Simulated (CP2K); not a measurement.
**Core excitations of methyl vinyl ether**

Aim: the absorption lines of gas-phase methyl vinyl ether (O K edge), atom by atom, and how they depend on functional, basis and the core-level correction.

Calculated with CP2K 2026.2; linear-response TDDFT with core-valence separation, all-electron GAPW.

Report form: the programs' logs are mostly left out.

### 1. The starting structure

Bond lengths: C1–C2 1.333 Å, C2–O3 1.367 Å, O3–C4 1.425 Å, C1–H5 1.085 Å, C1–H6 1.084 Å, C2–H7 1.082 Å, C4–H8 1.094 Å, C4–H9 1.095 Å, C4–H10 1.095 Å. Angles: C1–C2–O3 121.5°, C1–C2–H7 122.4°, O3–C2–H7 116.1°, C2–C1–H5 120.7°, C2–C1–H6 121.1°, H5–C1–H6 118.2°, C2–O3–C4 112.5°, O3–C4–H8 108.1°, O3–C4–H9 110.8°, O3–C4–H10 110.8°, H8–C4–H9 108.3°, H8–C4–H10 108.3°, H9–C4–H10 110.4°.

### 2. Relaxing the start structure

The start structure is a rough guess, built from the bonding pattern.

run.inp

```
&GLOBAL
  PROJECT mol
  RUN_TYPE GEO_OPT
  PRINT_LEVEL LOW
  PREFERRED_DIAG_LIBRARY SCALAPACK
&END GLOBAL
&MOTION
  &GEO_OPT
    OPTIMIZER BFGS
    MAX_ITER 60
    MAX_FORCE 6.0E-4
    MAX_DR 6.0E-3
    RMS_DR 3.0E-3
  &END GEO_OPT
&END MOTION
&FORCE_EVAL
  &DFT
    BASIS_SET_FILE_NAME BASIS_MOLOPT_UZH
    POTENTIAL_FILE_NAME POTENTIAL_UZH
    CHARGE 0
    &MGRID
      CUTOFF 320
      REL_CUTOFF 40
    &END MGRID
    &SCF
      EPS_SCF 1.0E-6
      MAX_SCF 60
    &END SCF
    &XC
      &XC_FUNCTIONAL PBE
      &END XC_FUNCTIONAL
    &END XC
  &END DFT
  &SUBSYS
    &CELL
      ABC 13 13 13
      PERIODIC XYZ
    &END CELL
    &TOPOLOGY
      &CENTER_COORDINATES
      &END CENTER_COORDINATES
    &END TOPOLOGY
    &COORD
      C     1.896400    0.031600   -0.435700
      C     0.675100   -0.190100    0.051100
      O    -0.444100    0.228500   -0.612600
      C    -1.622200    0.116200    0.180700
      H     2.031600    0.558700   -1.374300
      H     2.779500   -0.309300    0.092200
      H     0.507800   -0.718800    0.980200
      H    -2.464100    0.496400   -0.405000
      H    -1.536900    0.717900    1.092100
      H    -1.823000   -0.931000    0.431400
    &END COORD
    &KIND C
      BASIS_SET TZV2P-MOLOPT-PBE-GTH-q4
      POTENTIAL GTH-PBE-q4
    &END KIND
    &KIND O
      BASIS_SET TZV2P-MOLOPT-PBE-GTH-q6
      POTENTIAL GTH-PBE-q6
    &END KIND
    &KIND H
      BASIS_SET TZV2P-MOLOPT-PBE-GTH-q1
      POTENTIAL GTH-PBE-q1
    &END KIND
  &END SUBSYS
&END FORCE_EVAL
```

Launch:

```bash
$ OMP_NUM_THREADS=2 cp2k.psmp -i run.inp -o run.out
```

It took 6.3 min on 2 threads of Arm Neoverse V1, shared host; peak memory 1.2 GiB; 11 min of CPU time.

The optimisation converged. Bond lengths (Å): C1–C2 1.338, C2–O3 1.372, O3–C4 1.436, C–H 1.087 to 1.102.

### 3. O K edge, PBEh(45%), aug-cc-pVDZ

One atom of each bonding pattern is excited: O3 (bonded to 2 C).

run.inp

```
&GLOBAL
  PROJECT mol
  RUN_TYPE ENERGY
  PRINT_LEVEL LOW
  PREFERRED_DIAG_LIBRARY SCALAPACK
&END GLOBAL
&FORCE_EVAL
  &DFT
    BASIS_SET_FILE_NAME EMSL_BASIS_SETS
    POTENTIAL_FILE_NAME POTENTIAL
    AUTO_BASIS RI_XAS MEDIUM
    CHARGE 0
    &MGRID
      CUTOFF 300
      REL_CUTOFF 50
      NGRIDS 5
    &END MGRID
    &QS
      METHOD GAPW
    &END QS
    &POISSON
      PERIODIC NONE
      PSOLVER WAVELET
    &END POISSON
    &SCF
      SCF_GUESS ATOMIC
      EPS_SCF 1.0E-07
      MAX_SCF 60
    &END SCF
    &XC
      &XC_FUNCTIONAL
        &HYB_GGA_XC_PBEH
          _BETA 0.45
        &END HYB_GGA_XC_PBEH
      &END XC_FUNCTIONAL
      &HF
        FRACTION 0.45
        &MEMORY
          MAX_MEMORY 3600
        &END MEMORY
      &END HF
    &END XC
    &XAS_TDP
      &DONOR_STATES
        DEFINE_EXCITED BY_INDEX
        ATOM_LIST 3
        STATE_TYPES 1s
        N_SEARCH 4
        LOCALIZE
      &END DONOR_STATES
      TAMM_DANCOFF T
      N_EXCITED 30
      GRID O 150 200
      &KERNEL
        RI_REGION 3
        &XC_FUNCTIONAL
          &HYB_GGA_XC_PBEH
            _BETA 0.45
          &END HYB_GGA_XC_PBEH
        &END XC_FUNCTIONAL
        &EXACT_EXCHANGE
          FRACTION 0.45
        &END EXACT_EXCHANGE
      &END KERNEL
    &END XAS_TDP
    &LOCALIZE
    &END LOCALIZE
  &END DFT
  &SUBSYS
    &CELL
      ABC 14 14 14
      PERIODIC NONE
    &END CELL
    &TOPOLOGY
      &CENTER_COORDINATES
      &END CENTER_COORDINATES
    &END TOPOLOGY
    &COORD
      C     1.909822    0.034984   -0.480775
      C     0.695744   -0.151680    0.048899
      O    -0.450277    0.286301   -0.566277
      C    -1.646066    0.103980    0.208195
      H     2.048288    0.560115   -1.424215
      H     2.782810   -0.347644    0.041147
      H     0.545077   -0.676167    0.997826
      H    -2.479613    0.411399   -0.432109
      H    -1.629943    0.730874    1.113868
      H    -1.775841   -0.952162    0.493441
    &END COORD
    &KIND C
      BASIS_SET aug-cc-pVDZ
      POTENTIAL ALL
    &END KIND
    &KIND O
      BASIS_SET aug-cc-pVDZ
      POTENTIAL ALL
    &END KIND
    &KIND H
      BASIS_SET aug-cc-pVDZ
      POTENTIAL ALL
    &END KIND
  &END SUBSYS
&END FORCE_EVAL
```

The job ended after 67 s (2 threads; peak memory 1.8 GiB; 1.9 min of CPU time).

146 basis functions. The leading line of an atom is its first one with 35 % of the strongest within 2.5 eV of its lowest line over the strength cut. The first lines with a strength over 0.0015, states within 0.01 eV together:

| atom | energy (eV) | states | strength, one atom |
| --- | --- | --- | --- |
| O3 (bonded to 2 C) | 531.39 | 1 | 0.0098 |
|  | 531.85 | 1 | 0.0217 |
|  | 533.17 | 1 | 0.0037 |
|  | 533.59 | 1 | 0.0152 |
|  | 533.82 | 1 | 0.0054 |
|  | 534.40 | 1 | 0.0112 |
|  | 534.62 | 1 | 0.0136 |

On this uncorrected scale the thresholds (GW2X ionisation energy less its shift, from the run below) lie at O3 533.8 eV; lines above them are discretised continuum.

Broadened with Gaussians of full width 0.5 eV, alike atoms added (oscillator strength per eV; rows of zeros left out):

| E (eV) | sum |
| --- | --- |
| 531.00 | 0.004 |
| 531.25 | 0.016 |
| 531.50 | 0.026 |
| 531.75 | 0.041 |
| 532.00 | 0.034 |
| 532.25 | 0.009 |
| 532.50 | 0.002 |
| 532.75 | 0.003 |
| 533.00 | 0.008 |
| 533.25 | 0.016 |
| 533.50 | 0.032 |
| 533.75 | 0.031 |
| 534.00 | 0.016 |
| 534.25 | 0.025 |
| 534.50 | 0.048 |
| 534.75 | 0.039 |
| 535.00 | 0.014 |
| 535.25 | 0.007 |
| 535.50 | 0.008 |
| 535.75 | 0.010 |
| 536.00 | 0.010 |
| 536.25 | 0.012 |
| 536.50 | 0.012 |
| 536.75 | 0.007 |
| 537.00 | 0.016 |
| 537.25 | 0.028 |
| 537.50 | 0.016 |
| 537.75 | 0.004 |
| 538.00 | 0.001 |
| 539.00 | 0.001 |
| 539.25 | 0.002 |
| 539.50 | 0.003 |
| 539.75 | 0.003 |
| 540.00 | 0.005 |

### 4. GW2X correction, O K edge

Changed: GW2X switched on. The orbitals of the earlier run with this functional and basis are copied in, so most of the SCF is skipped.

run.inp, as its differences from that of step 3:

```diff
@@ -25,3 +25,3 @@
     &SCF
-      SCF_GUESS ATOMIC
+      SCF_GUESS RESTART
       EPS_SCF 1.0E-07
@@ -64,2 +64,4 @@
       &END KERNEL
+      &GW2X
+      &END GW2X
     &END XAS_TDP
```

The job ended after 18 s (2 threads; peak memory 1.7 GiB).

The closing ENERGY line (-191.929 Ha) differs from the SCF total energy (-192.922 Ha); it is printed after the GW2X step and isn't used here.

Against PBEh(45%) in aug-cc-pVDZ, the leading line moves by +4.76 eV, to 536.15 eV.

| atom | GW2X shift (eV) | core ionisation energy (eV) | leading line (eV) | term value (eV) |
| --- | --- | --- | --- | --- |
| O3 | 4.77 | 538.60 | 536.15 | 2.45 |

### 5. Another functional, O K edge

Changed: functional from PBEh(45%) to PBE0.

run.inp, as its differences from that of step 3:

```diff
@@ -32,3 +32,2 @@
         &HYB_GGA_XC_PBEH
-          _BETA 0.45
         &END HYB_GGA_XC_PBEH
@@ -36,3 +35,3 @@
       &HF
-        FRACTION 0.45
+        FRACTION 0.25
         &MEMORY
@@ -57,3 +56,2 @@
           &HYB_GGA_XC_PBEH
-            _BETA 0.45
           &END HYB_GGA_XC_PBEH
@@ -61,3 +59,3 @@
         &EXACT_EXCHANGE
-          FRACTION 0.45
+          FRACTION 0.25
         &END EXACT_EXCHANGE
```

Elapsed: 65 s, on 2 threads; peak memory 1.8 GiB; 1.8 min of CPU time.

Against PBEh(45%) in aug-cc-pVDZ, the leading line moves by -8.94 eV, to 522.45 eV; the strength of O3's goes from 0.0098 to 0.0073. The next line of O3 over the strength cut lies 0.91 eV higher, against 0.46.

### 6. GW2X on another functional, O K edge

Changed: functional from PBEh(45%) to PBE0 and GW2X switched on. The orbitals of the earlier run with this functional and basis are copied in, so most of the SCF is skipped.

run.inp, as its differences from that of step 3:

```diff
@@ -25,3 +25,3 @@
     &SCF
-      SCF_GUESS ATOMIC
+      SCF_GUESS RESTART
       EPS_SCF 1.0E-07
@@ -32,3 +32,2 @@
         &HYB_GGA_XC_PBEH
-          _BETA 0.45
         &END HYB_GGA_XC_PBEH
@@ -36,3 +35,3 @@
       &HF
-        FRACTION 0.45
+        FRACTION 0.25
         &MEMORY
@@ -57,3 +56,2 @@
           &HYB_GGA_XC_PBEH
-            _BETA 0.45
           &END HYB_GGA_XC_PBEH
@@ -61,5 +59,7 @@
         &EXACT_EXCHANGE
-          FRACTION 0.45
+          FRACTION 0.25
         &END EXACT_EXCHANGE
       &END KERNEL
+      &GW2X
+      &END GW2X
     &END XAS_TDP
```

The job ended after 18 s (2 threads; peak memory 1.7 GiB; 28 s of CPU time).

The closing ENERGY line (-191.919 Ha) differs from the SCF total energy (-192.906 Ha); it is printed after the GW2X step and isn't used here.

Against PBEh(45%) in aug-cc-pVDZ, the leading line moves by +5.57 eV, to 536.96 eV. The next line of O3 over the strength cut lies 0.91 eV higher, against 0.46.

| atom | GW2X shift (eV) | core ionisation energy (eV) | leading line (eV) | term value (eV) |
| --- | --- | --- | --- | --- |
| O3 | 14.51 | 538.51 | 536.96 | 1.55 |

### 7. Another basis, O K edge

Changed: basis from aug-cc-pVDZ to aug-pc-1.

run.inp, as its differences from that of step 3:

```diff
@@ -90,3 +90,3 @@
     &KIND C
-      BASIS_SET aug-cc-pVDZ
+      BASIS_SET aug-pc-1
       POTENTIAL ALL
@@ -94,3 +94,3 @@
     &KIND O
-      BASIS_SET aug-cc-pVDZ
+      BASIS_SET aug-pc-1
       POTENTIAL ALL
@@ -98,3 +98,3 @@
     &KIND H
-      BASIS_SET aug-cc-pVDZ
+      BASIS_SET aug-pc-1
       POTENTIAL ALL
```

The job ended after 68 s (2 threads; peak memory 1.8 GiB; 1.9 min of CPU time).

Against PBEh(45%) in aug-cc-pVDZ, the leading line moves by -0.59 eV, to 530.80 eV; the strength of O3's goes from 0.0098 to 0.0102.

| atom | energy (eV) | states | strength, one atom |
| --- | --- | --- | --- |
| O3 (bonded to 2 C) | 530.80 | 1 | 0.0102 |
|  | 531.27 | 1 | 0.0222 |
|  | 532.53 | 1 | 0.0034 |
|  | 532.96 | 1 | 0.0139 |

### 8. The O K edge level by level

| level | exact exchange (%) | O3 (eV) |
| --- | --- | --- |
| PBE0 | 25 | 522.45 |
| PBEh(45%) | 45 | 531.39 |
| PBE0 + GW2X | 25 | 536.96 |
| PBEh(45%) + GW2X | 45 | 536.15 |

Leading lines.

### 9. Outcome

- O 1s ionisation energy, PBEh(45%) + GW2X: O3 538.60 eV
- O K edge, leading lines, PBEh(45%) + GW2X: O3 536.15 eV

**Reading.** With GW2X the ionisation energy of O3 follows the functional less (538.51 and 538.60 eV) than the term value does (1.55 and 2.45 eV). At the O K edge the leading line of O3 moves from 522.5 eV (PBE0) to 531.4 eV (PBEh(45%)); with GW2X it lies at 537.0 eV (PBE0) and 536.1 eV (PBEh(45%)). Lines are vertical, at one geometry, with no vibrational structure. GW2X ionisation energies and lines can be off by 1 to 2 eV either way, and a good line position may hide errors that cancel. These values hold no scalar relativity, about 0.4 eV for O 1s. Rydberg lines, and the discretised continuum above threshold, depend on the basis and the box.

[Logs are printed without paths, hosts, clocks, repeated set-up lines and the standing remarks that a program may print on its own settings, such as how far it seeks lower states.]

[Hosts, paths, dates, database ids (printed as entryN), source tags and the programs' standing remarks are cut or masked in the printed files.]
